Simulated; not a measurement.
# Simulated STM of Ni(110)-(2x1)-O added row, part 4 of 4

Wanted: filled- and empty-state images of Ni(110)-(2x1)-O added row.

Plane-wave DFT, r2SCAN, built-in PAW (the session's first sound run).

So far, work function, upper face (eV): step 2 (relaxing the slab, r2SCAN) 4.85; step 3 (band densities for the images, r2SCAN) 4.86; step 4 (another functional: hamiltonian.xc = "pbe") 4.85; step 5 (another functional: hamiltonian.xc = "lda") 5.28.

### Step 6. A changed input

This step: plane-wave DFT, r2SCAN, built-in PAW; Tersoff-Hamann images.

A run with a changed input: it repeats the earlier run that gave the images with kpoints.mp_grid.grid from [18, 12, 1] to [4, 3, 1]; its output block differs too.

Contents of input.yaml:

```yaml
crystal:
  lattice:
    - [3.52, 0.0, 0.0]
    - [0.0, 4.9780317396, 0.0]
    - [0.0, 0.0, 22.0780317396]
  atoms:
    - { symbol: Ni, position: [0.0, 0.0, 0.3849980877], spin: 0.7 }
    - { symbol: Ni, position: [0.0, 0.5, 0.3849980877], spin: 0.7 }
    - { symbol: Ni, position: [0.5, 0.25, 0.4413666965], spin: 0.7 }
    - { symbol: Ni, position: [0.5, 0.75, 0.4413666965], spin: 0.7 }
    - { symbol: Ni, position: [0.0, 0.0, 0.4924925283], spin: 0.7 }
    - { symbol: Ni, position: [0.0, 0.5, 0.4954138194], spin: 0.7 }
    - { symbol: Ni, position: [0.5, 0.2538811704, 0.5498951834], spin: 0.7 }
    - { symbol: Ni, position: [0.5, 0.7461188296, 0.5498951834], spin: 0.7 }
    - { symbol: Ni, position: [0.0, 0.0, 0.6054472472], spin: 0.7 }
    - { symbol: O, position: [0.5, 0.0, 0.6184209534] }
magnetization:
  spin_polarized: true
kpoints:
  mp_grid: { grid: [4, 3, 1] }
hamiltonian:
  xc: r2scan
scf:
  occupations: { method: fermi_dirac, width: 0.05 }
  convergence: { dr2_threshold: 1.0e-09 }
  n_extra_bands: 22
efield:
  axis: 3
  dipole_correction: true
  ramp_position: 0.97
  ramp_width: 0.06
output:
  band_densities: [{ e_range: [-0.7, 0] }, { e_range: [0, 0.7] }]
  write_potential: true
  write_density: true
  volumetric_format: npy
```

The run is started by

```
dft run input.yaml --threads 4 --pin off --max-ram 12288MiB --backend cpu --events-out ev --progress --plain --runs-dir out
```

Numbers of over 12 decimals in the logs are rounded to 6 here.

Output:

```text
[...]
Crystal: 10 atoms, lattice volume = 386.866 Å³
Basis set: ecut = 500 eV, 9835 PW (Γ), exchange–correlation on 108×160×648 points (64 copies of the dense FFT grid, shifted against one another)
Bands: 106, of which v1, the nominal top of the filled ones, is band 84 counted from 1 (83 counted from 0)
Symmetry: 4 space group operations
k-points: 6 of 12
[...]
Starting moments: Σ|m| = 6.3 μB on 9 of 10 sites
[...]
SCF iter   1: F=—  HF=-53160.019584 eV  |F-HF|=—  |Δ(HF+E_count)|=         —  Δρ=2.86e-2 (↑2.83e-2 ↓2.86e-2)  dr2=1.11e1  dr2_τ=1.30e-1  dr2_m=1.49e0  M=7.456 μB ∫|m|=7.938 μB  β_m=1.00  ethr=3.10e-3  p=0.000 e·Å  D=3.67e-8 V/Å  ΔV_dip=-0.00 eV  dr2_dipole=1.29e-2  V_vac-E_F(+/−)=7.34/7.34 eV  ⟨swp⟩=10.2  Hψ=6479  notcnv=0  defer=51
[...]
SCF iter  33: F=-53170.750435 eV  HF=-53170.750435 eV  |F-HF|=3.78e-10  |Δ(HF+E_count)|=  3.64e-11  Δρ=2.78e-7 (↑2.23e-8 ↓2.78e-7)  dr2=4.51e-10  dr2_τ=8.48e-13  dr2_m=6.30e-11  M=7.190 μB ∫|m|=8.792 μB  ethr=1.00e-12  p=-0.064 e·Å  D=-3.00e-2 V/Å  ΔV_dip=0.66 eV  dr2_dipole=5.54e-11  V_vac-E_F(+/−)=4.82/4.16 eV  ⟨swp⟩=6.2  Hψ=3444  notcnv=0
SCF 1 converged in 33 iterations: F = -53170.750435 eV  dr2 = 4.51e-10
[...]
Symmetry: 2 space group operations
k-points: 6 of 12 (time reversal used)
[...]
SCF iter   4: F=—  HF=-53170.750806 eV  |F-HF|=—  |Δ(HF+E_count)|=   1.25e-2  Δρ=2.18e-3 (↑2.63e-4 ↓2.18e-3)  dr2=5.81e-2  dr2_τ=5.33e-5  dr2_m=3.37e-3  M=7.191 μB ∫|m|=8.794 μB  ethr=5.95e-7  p=-0.063 e·Å  D=-2.97e-2 V/Å  ΔV_dip=0.66 eV  dr2_dipole=1.08e-2  V_vac-E_F(+/−)=4.82/4.16 eV  ⟨swp⟩=1.9  Hψ=3982  notcnv=0
an SCF along what the orbitals of the run's state read of its open shells (or to have them read: on a GPU, or by another smearing), with 2 of the crystal's symmetry operations given up, reached no lower state that the run goes on to. This is no proof of a minimum
[...]
SCF converged after 33 iterations
[...]
Magnetization: 7.1896 μB (87.5948 up, 80.4052 down)
Absolute magnetization: 8.8002 μB (∫|ρ↑−ρ↓|, with the PAW one-centre terms)
[...]
Per-site moments (μB) at R_I (Å): [(0.920284, 0.978972), (0.987072, 1.005577), (0.746319, 0.988421), (0.746319, 0.988421), (0.880994, 0.978972), (0.833719, 1.005577), (0.837069, 0.813177), (0.837069, 0.813177), (0.744483, 0.735552), (0.211365, 0.735552)]
Free energy (F): -53170.750435 eV
[...]
Internal energy: -53170.683412 eV  (E = F + TS)
E sigma→0 (E₀):  -53170.716924 eV
Entropy (-TS):   -0.067023 eV (-6.702 meV/atom)
Fermi energy:    1.498879 eV
Dipole field:    D = -0.030016 V/Å  (p = -0.064173 e·Å, saw-weighted, corrected)
Work function:   Φ+ = 4.8217 eV   Φ− = 4.1590 eV
[...]
--- Band table (eV; the first three rows and the last of 12) ---
  k-point 0 ↑: bands = [... 80 lower, 0.3966, 0.4499, 0.4750, 0.4834, 0.5552, 0.5960, 0.7183, 2.0737, ... 18 higher]
  k-point 1 ↑: bands = [... 80 lower, 0.3031, 0.3497, 0.3872, 0.3923, 0.4374, 0.4691, 0.5832, 0.6427, ... 18 higher]
  k-point 2 ↑: bands = [... 80 lower, 0.3818, 0.4163, 0.4801, 0.5183, 0.5221, 0.6888, 0.8697, 2.3008, ... 18 higher]
  k-point 5 ↓: bands = [... 80 lower, 1.5332, 1.8332, 1.8832, 1.9422, 1.9564, 2.0125, 2.2492, 2.3149, ... 18 higher]
--- Band densities, each state counted as filled ---
  window                                       electrons  max residual (eV)  cut levels
  e_range: [-0.7, 0]                 1.000000 + 7.333333             2.7e-6           0
  e_range: [0, 0.7]                  0.666667 + 6.000000             6.8e-5           0
```

Run time: 4 min. Hardware: 4 threads of Arm Neoverse V1, shared host; peak memory 2.3 GiB.

```
                                                     quantity  this run  earlier run  difference
                               work function, upper face (eV)     4.822        4.859      -0.038
                               work function, lower face (eV)     4.159        4.160     -6.4e-4
                                dipole along the normal (e·Å)  -0.06417     -0.06775      0.0036
                                            total moment (μB)     7.190        7.253      -0.063
                               decay constant at -0.7 V (Å⁻¹)     1.409        1.391       0.018
               corrugation at -0.7 V, setpoint from 3.5 Å (Å)    0.8827       0.8465       0.036
corrugation at -0.7 V, setpoint from 3.5 Å, polarised tip (Å)    0.8735       0.8604       0.013
                               decay constant at +0.7 V (Å⁻¹)     1.243        1.277      -0.035
               corrugation at +0.7 V, setpoint from 3.5 Å (Å)    0.6071       0.5704       0.037
```

What moves beyond 0.01 in its unit (for the dipole 0.5 % and 5e-5 e·Å, for corrugations under 0.1 Å a tenth of their size): dipole along the normal (+0.00358 e·Å), work function, upper face (-0.0376 eV), corrugation at +0.7 V, setpoint from 3.5 Å (+0.0367 Å), corrugation at -0.7 V, setpoint from 3.5 Å (+0.0362 Å) and decay constant at +0.7 V (-0.0345 Å⁻¹), among others.

The change shows in the results, which are not taken further.

### Step 7. The same run with other settings

Another changed input: it repeats the earlier run that gave the images with scf.lower_state_search to off and scf.mixing.preconditioner to none; its output block differs too.

input.yaml, as its differences from that of step 6:

```diff
@@ -19,3 +19,3 @@
 kpoints:
-  mp_grid: { grid: [4, 3, 1] }
+  mp_grid: { grid: [18, 12, 1] }
 hamiltonian:
@@ -26,2 +26,4 @@
   n_extra_bands: 22
+  lower_state_search: "off"
+  mixing: { preconditioner: none }
 efield:
```

Output:

```text
[...]
Crystal: 10 atoms, lattice volume = 386.866 Å³
Basis set: ecut = 500 eV, 9835 PW (Γ), exchange–correlation on 108×160×648 points (64 copies of the dense FFT grid, shifted against one another)
Bands: 106, of which v1, the nominal top of the filled ones, is band 84 counted from 1 (83 counted from 0)
Symmetry: 4 space group operations
k-points: 70 of 216
[...]
Starting moments: Σ|m| = 6.3 μB on 9 of 10 sites
[...]
SCF iter   1: F=-53130.573212 eV  HF=-53173.575202 eV  |F-HF|=4.30e1  |Δ(HF+E_count)|=         —  Δρ=5.72e-2 (↑3.85e-2 ↓5.72e-2)  dr2=4.90e1  dr2_τ=1.34e-1  dr2_m=1.16e0  M=5.345 μB ∫|m|=5.653 μB  β_m=0.30  ethr=3.10e-3  p=0.000 e·Å  D=3.67e-8 V/Å  ΔV_dip=-0.00 eV  dr2_dipole=7.02e-1  V_vac-E_F(+/−)=9.49/9.49 eV  ⟨swp⟩=9.7  Hψ=76760  notcnv=0  defer=662
[...]
SCF iter  14: F=-53170.623956 eV  HF=-53170.583566 eV  |F-HF|=4.04e-2  |Δ(HF+E_count)|=   3.74e-2  Δρ=4.48e-3 (↑3.89e-3 ↓4.48e-3)  dr2=8.13e-3  dr2_τ=3.10e-4  dr2_m=5.77e-2  M=6.997 μB ∫|m|=8.234 μB  β_m=1.20  ethr=2.47e-5  p=-0.089 e·Å  D=-4.15e-2 V/Å  ΔV_dip=0.92 eV  dr2_dipole=3.11e-5  V_vac-E_F(+/−)=5.16/4.25 eV  ⟨swp⟩=2.4  Hψ=23481  notcnv=0  defer=1587
[...]
spin-set hold released at iteration 14 (site moments contracting): the magnetisation degrees of freedom join the quasi-Newton model from the next iteration; the mixer history was flushed
SCF iter  15: F=-53169.723315 eV  HF=-53170.549489 eV  |F-HF|=8.26e-1  |Δ(HF+E_count)|=   3.41e-2  Δρ=8.29e-3 (↑1.50e-3 ↓8.29e-3)  dr2=7.83e-1  dr2_τ=7.80e-4  dr2_m=4.46e-2  M=7.015 μB ∫|m|=8.348 μB  β_m=1.20  ethr=4.84e-6  p=-0.092 e·Å  D=-4.31e-2 V/Å  ΔV_dip=0.95 eV  dr2_dipole=1.81e-1  V_vac-E_F(+/−)=5.14/4.19 eV  ⟨swp⟩=2.6  Hψ=28039  notcnv=0  defer=1585  κ⁻¹=1.0e0(r=1)
[...]
SCF iter  74: F=-53170.681670 eV  HF=-53170.681670 eV  |F-HF|=1.48e-9  |Δ(HF+E_count)|=  8.29e-10  Δρ=4.69e-7 (↑2.20e-7 ↓4.69e-7)  dr2=6.90e-10  dr2_τ=3.82e-12  dr2_m=9.56e-11  M=7.253 μB ∫|m|=8.801 μB  ethr=1.00e-12  p=-0.068 e·Å  D=-3.17e-2 V/Å  ΔV_dip=0.70 eV  dr2_dipole=2.02e-11  V_vac-E_F(+/−)=4.86/4.16 eV  ⟨swp⟩=4.8  Hψ=36003  notcnv=0
SCF 1 converged in 74 iterations: F = -53170.681670 eV  dr2 = 6.90e-10
[...]
SCF converged after 74 iterations
Magnetization: 7.2530 μB (87.6265 up, 80.3735 down)
Absolute magnetization: 8.8089 μB (∫|ρ↑−ρ↓|, with the PAW one-centre terms)
[...]
Per-site moments (μB) at R_I (Å): [(0.922612, 0.978972), (0.995933, 1.005577), (0.770115, 0.988421), (0.770115, 0.988421), (0.897983, 0.978972), (0.849155, 1.005577), (0.853075, 0.813177), (0.853075, 0.813177), (0.697067, 0.735552), (0.187987, 0.735552)]
Free energy (F): -53170.681670 eV
[...]
Internal energy: -53170.604361 eV  (E = F + TS)
E sigma→0 (E₀):  -53170.643016 eV
Entropy (-TS):   -0.077310 eV (-7.731 meV/atom)
Fermi energy:    1.487812 eV
Dipole field:    D = -0.031681 V/Å  (p = -0.067732 e·Å, saw-weighted, corrected)
Work function:   Φ+ = 4.8592 eV   Φ− = 4.1597 eV
[...]
--- Band table (eV; the first three rows and the last of 140) ---
  k-point 0 ↑: bands = [... 80 lower, 0.3490, 0.4131, 0.4416, 0.4454, 0.5306, 0.5528, 0.6913, 2.0492, ... 18 higher]
  k-point 1 ↑: bands = [... 80 lower, 0.3524, 0.3934, 0.4287, 0.4409, 0.5126, 0.5635, 0.6826, 1.7153, ... 18 higher]
  k-point 2 ↑: bands = [... 80 lower, 0.3389, 0.3434, 0.4008, 0.4185, 0.4752, 0.5770, 0.6450, 1.1795, ... 18 higher]
  k-point 69 ↓: bands = [... 80 lower, 1.4268, 1.8239, 1.8714, 1.9204, 1.9239, 2.0528, 2.2117, 2.2636, ... 18 higher]
--- Band densities, each state counted as filled ---
  window                                       electrons  max residual (eV)  cut levels
  e_range: [-0.7, 0]                 1.106481 + 7.550926             4.6e-6           0
  e_range: [0, 0.7]                  0.898148 + 6.421296             1.4e-4           0
```

Run time: 37 min. Hardware: 4 threads; peak memory 7 GiB.

Numbers from this step:

* energy at zero smearing: -53170.6430 eV
* total moment: 7.253 μB
* work function, upper face: 4.859 eV
* work function, lower face: 4.160 eV
* dipole along the normal: -0.06773 e·Å
* decay constant at -0.7 V: 1.391 Å⁻¹
* decay constant at +0.7 V: 1.277 Å⁻¹
* step between the vacuum levels: 0.6994 eV

Tip height over the top atom over a1 and a2. Constant current at the density 2.773e-06 e/Å^3, sample bias -0.7 V.

Values in Å, 12 rows by 16 columns, each cell a mean:
```
3.76 3.75 3.73 3.69 3.65 3.60 3.54 3.51 3.50 3.52 3.57 3.62 3.67 3.71 3.74 3.76
3.71 3.70 3.68 3.64 3.59 3.54 3.48 3.45 3.44 3.46 3.51 3.56 3.61 3.66 3.69 3.71
3.62 3.61 3.59 3.55 3.50 3.44 3.38 3.35 3.34 3.36 3.41 3.46 3.52 3.57 3.60 3.62
3.48 3.47 3.45 3.40 3.35 3.29 3.23 3.19 3.18 3.20 3.25 3.31 3.37 3.42 3.46 3.48
3.35 3.34 3.31 3.27 3.21 3.15 3.09 3.04 3.03 3.06 3.11 3.17 3.24 3.29 3.32 3.34
3.26 3.25 3.22 3.18 3.12 3.06 3.00 2.96 2.95 2.97 3.03 3.09 3.15 3.20 3.24 3.26
3.31 3.29 3.27 3.22 3.17 3.11 3.04 3.00 2.99 3.01 3.07 3.13 3.19 3.24 3.28 3.30
3.43 3.42 3.39 3.35 3.30 3.24 3.17 3.13 3.12 3.15 3.20 3.26 3.32 3.37 3.41 3.43
3.57 3.55 3.53 3.49 3.44 3.38 3.32 3.28 3.27 3.29 3.34 3.40 3.46 3.51 3.54 3.56
3.68 3.67 3.65 3.61 3.56 3.51 3.45 3.42 3.41 3.43 3.47 3.53 3.58 3.63 3.66 3.68
3.75 3.74 3.72 3.68 3.63 3.58 3.53 3.49 3.48 3.50 3.55 3.60 3.65 3.70 3.73 3.74
3.78 3.77 3.75 3.71 3.66 3.61 3.56 3.53 3.52 3.54 3.58 3.63 3.68 3.73 3.76 3.77
```
Columns: a1 from 0 to 0.963; rows upwards: a2 from 0 to 0.95.

Tip height over the top atom over a1 and a2. Constant current at the density 1.972e-06 e/Å^3, sample bias -0.7 V, tip polarisation 0.4 along the up spin.

Ten even steps from '_' (2.93 Å) to '@' (3.79 Å):
```
@@@@@@@@@@@@%%%%%%####************####%%%%%%@@@@@@@@@@
@@@@@@@@@@%%%%%%####****************####%%%%%%@@@@@@@@
@@@@@@%%%%%%%%####******++++++++******####%%%%%%%%@@@@
%%%%%%%%%%######****++++++====++++++****######%%%%%%%%
############****++++================++++****##########
####********++++====----------------====++++********##
****++++++++====----::::::....::::::----====++++++++**
++++========----::::......____......::::----========++
========------::::....____________....::::------======
====--------::::....________________....::::--------==
========------::::....____________....::::------======
++++========----::::......____......::::----========++
****++++++++====----::::::....::::::----====++++++++**
####********++++====----------------====++++********##
############****++++================++++****##########
%%%%%%%%%%######****++++++====++++++****######%%%%%%%%
@@@@@@%%%%%%%%####******++++++++******####%%%%%%%%@@@@
@@@@@@@@@@%%%%%%####****************####%%%%%%@@@@@@@@
@@@@@@@@@@@@%%%%%%####************####%%%%%%@@@@@@@@@@
@@@@@@@@@@@@%%%%%%####************####%%%%%%@@@@@@@@@@
```
Columns: a1 from 0 to 0.963; rows upwards: a2 from 0 to 0.95.

Tip height over the top atom over a1 and a2. Constant current at the density 2.007e-06 e/Å^3, sample bias +0.7 V.

Values in Å, 12 rows by 16 columns, each cell a mean:
```
3.73 3.72 3.69 3.65 3.60 3.55 3.50 3.46 3.46 3.48 3.52 3.57 3.62 3.67 3.70 3.72
3.69 3.68 3.65 3.61 3.56 3.51 3.46 3.42 3.42 3.43 3.48 3.53 3.58 3.63 3.66 3.68
3.62 3.61 3.58 3.54 3.49 3.44 3.39 3.36 3.35 3.37 3.41 3.46 3.52 3.56 3.59 3.61
3.52 3.51 3.49 3.45 3.40 3.35 3.31 3.28 3.27 3.29 3.33 3.37 3.42 3.47 3.50 3.52
3.44 3.43 3.40 3.37 3.33 3.28 3.24 3.21 3.21 3.22 3.26 3.30 3.34 3.39 3.41 3.43
3.39 3.38 3.36 3.32 3.28 3.24 3.21 3.18 3.18 3.19 3.22 3.26 3.30 3.34 3.36 3.38
3.41 3.40 3.38 3.34 3.30 3.26 3.22 3.20 3.19 3.21 3.24 3.28 3.32 3.36 3.39 3.40
3.49 3.48 3.45 3.42 3.37 3.32 3.28 3.25 3.24 3.26 3.30 3.34 3.39 3.43 3.46 3.48
3.58 3.57 3.54 3.50 3.45 3.40 3.35 3.32 3.31 3.33 3.38 3.42 3.48 3.52 3.55 3.57
3.66 3.65 3.63 3.59 3.54 3.49 3.44 3.40 3.39 3.41 3.46 3.51 3.56 3.61 3.64 3.66
3.72 3.70 3.68 3.64 3.59 3.54 3.49 3.45 3.44 3.46 3.51 3.56 3.61 3.66 3.69 3.71
3.74 3.73 3.70 3.66 3.61 3.56 3.51 3.48 3.47 3.49 3.53 3.58 3.63 3.68 3.71 3.73
```
Columns: a1 from 0 to 0.963; rows upwards: a2 from 0 to 0.95.

Tip height over the top atom over a1 and a2. Constant current at the density 1.803e-06 e/Å^3, sample bias +0.7 V, tip polarisation 0.4 along the up spin.

Ten even steps from '_' (3.19 Å) to '@' (3.75 Å):
```
@@@@@@@@@@%%%%##****++++========++++****##%%%%@@@@@@@@
@@@@@@@@%%%%####**++++============++++**####%%%%@@@@@@
@@@@%%%%%%####****++====--------====++****####%%%%%%@@
%%%%%%######**++++====----::::----====++++**######%%%%
########****++++==----::::::::::::----==++++****######
********++++====----::............::----====++++******
++++++++====----::::....________....::::----====++++++
==========----::::....____________....::::----========
====--------::::....________________....::::--------==
----------::::::....________________....::::::--------
====--------::::....________________....::::--------==
==========----::::....____________....::::----========
++++++++====----::::....________....::::----====++++++
********++++====----::............::----====++++******
########****++++==----::::::::::::----==++++****######
%%%%%%######**++++====----::::----====++++**######%%%%
@@@@%%%%%%####****++====--------====++****####%%%%%%@@
@@@@@@@@%%%%####**++++============++++**####%%%%@@@@@@
@@@@@@@@@@%%%%##****++++========++++****##%%%%@@@@@@@@
@@@@@@@@@@%%%%##****++++========++++****##%%%%@@@@@@@@
```
Columns: a1 from 0 to 0.963; rows upwards: a2 from 0 to 0.95.

```
                                                     quantity  this run  earlier run  difference
                               work function, upper face (eV)     4.859        4.859     -7.4e-5
                               work function, lower face (eV)     4.160        4.160      1.0e-4
                                dipole along the normal (e·Å)  -0.06773     -0.06775      1.7e-5
                                            total moment (μB)     7.253        7.253      7.2e-6
                               decay constant at -0.7 V (Å⁻¹)     1.391        1.391     -4.4e-5
               corrugation at -0.7 V, setpoint from 3.5 Å (Å)    0.8465       0.8465     -8.6e-7
corrugation at -0.7 V, setpoint from 3.5 Å, polarised tip (Å)    0.8604       0.8604      9.7e-7
                               decay constant at +0.7 V (Å⁻¹)     1.277        1.277     -7.0e-5
               corrugation at +0.7 V, setpoint from 3.5 Å (Å)    0.5704       0.5704     -4.2e-6
```

Nothing in the table moves by 0.01 in its unit (for the dipole 0.5 % and 5e-5 e·Å). The run took 74 SCF cycles against 37.

### Step 8. Summary of results

```yaml
work_function: 4.86 eV
filled_states_sample_bias_minus_0p2_v_setpoint_the_mean_density_at_3p5_a: corrugation 0.71 Å, highest over Ni
filled_states_sample_bias_minus_0p7_v_setpoint_the_mean_density_at_3p5_a: corrugation 0.85 Å, highest over Ni
filled_states_sample_bias_minus_1p5_v_setpoint_the_mean_density_at_3p5_a: corrugation 0.70 Å, highest over Ni
empty_states_sample_bias_plus_0p2_v_setpoint_the_mean_density_at_3p5_a: corrugation 0.63 Å, highest over Ni
empty_states_sample_bias_plus_0p7_v_setpoint_the_mean_density_at_3p5_a: corrugation 0.57 Å, highest over Ni
empty_states_sample_bias_plus_1p5_v_setpoint_the_mean_density_at_3p5_a: corrugation 0.44 Å, highest over Ni
```

**Reading.** The bright spots lie over Ni in the filled states and over Ni in the empty states, with corrugations from 0.44 to 0.85 Å. Between 3 and 5 Å the density falls as exp(−2κz) with κ from 1.14 to 1.39 Å⁻¹, so the current drops by a factor of 9.7 to 16 per ångström. A spin-polarised tip changes the corrugation; over all biases run the largest change is from 0.71 to 0.82 Å. The Tersoff-Hamann model takes an s-wave tip and leaves out forces between tip and sample. The in-plane cell was held at the value typed in, not relaxed. The magnetic order is the one reached from the typed start; other orders were not compared.

[Logs are printed without paths, hosts, clocks, repeated set-up lines and the standing remarks that a program may print on its own settings, such as how far it seeks lower states.]

[Hosts, paths, dates, database ids (printed as entryN), source tags and the programs' standing remarks are cut or masked in the printed files.]
